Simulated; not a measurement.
Records of electronic-structure calculations.

```
Ga2STe bilayer (AB) in a perpendicular field
1.0
     3.84972    0.00000    0.00000
    -1.92486    3.33396    0.00000
     0.00000    0.00000   30.74336
Te Ga S
2 4 2
Direct
  0.33333 0.66667 0.29275
  0.66667 0.33333 0.55134
  0.00000 0.00000 0.33779
  0.00000 0.00000 0.41725
  0.33333 0.66667 0.59632
  0.33333 0.66667 0.67583
  0.33333 0.66667 0.44868
  0.66667 0.33333 0.70725
# method: plane-wave DFT, PBE-D3(BJ), built-in PAW (and 9 further levels or steps)
# program: unnamed code
# settings of one run: cutoff 420 eV, 12×12×1 k-mesh, smearing width 0.02585 eV, 2 layers, stack Ga2STe bilayer (AB), PAW set soft 2
# cost: 17 runs, 7.6 min in all on 4 threads of Intel Xeon Platinum 8488C (Sapphire Rapids), shared host (the runs of this entry)
# notes: The program’s warnings: xc potential rough in thin density. Across the functionals the thickness runs from 13.50 to 13.99 Å; those runs use a coarser k-mesh, so they are to be compared with each other. Semilocal functionals give gaps that are too small, and excitons are not included. Spin-orbit coupling is left out, which matters for the bands of elements this heavy.
# gap without field: 0.399 eV
# ionisation energy, upper face: 5.39 eV
# electron affinity, upper face: 4.99 eV
# step between the vacuum levels: 1.10 eV
# equivalent conductor thickness, atoms held: 13.8 Å
# equivalent conductor thickness, LDA: 14.0 Å
# equivalent conductor thickness, PBE: 13.9 Å
# equivalent conductor thickness, r2SCAN: 13.6 Å
# equivalent conductor thickness, HSE06: 13.5 Å
```

[Logs are printed without paths, hosts, clocks, repeated set-up lines and the standing remarks that a program may print on its own settings, such as how far it seeks lower states.]

[Hosts, paths, dates, database ids (printed as entryN), source tags and the programs' standing remarks are cut or masked in the printed files.]

[Maps of the electrostatic potential energy from the program leave out the sawtooth potential of an applied field or a dipole correction, so their vacuum need not be flat; planar profiles and work functions include it.]
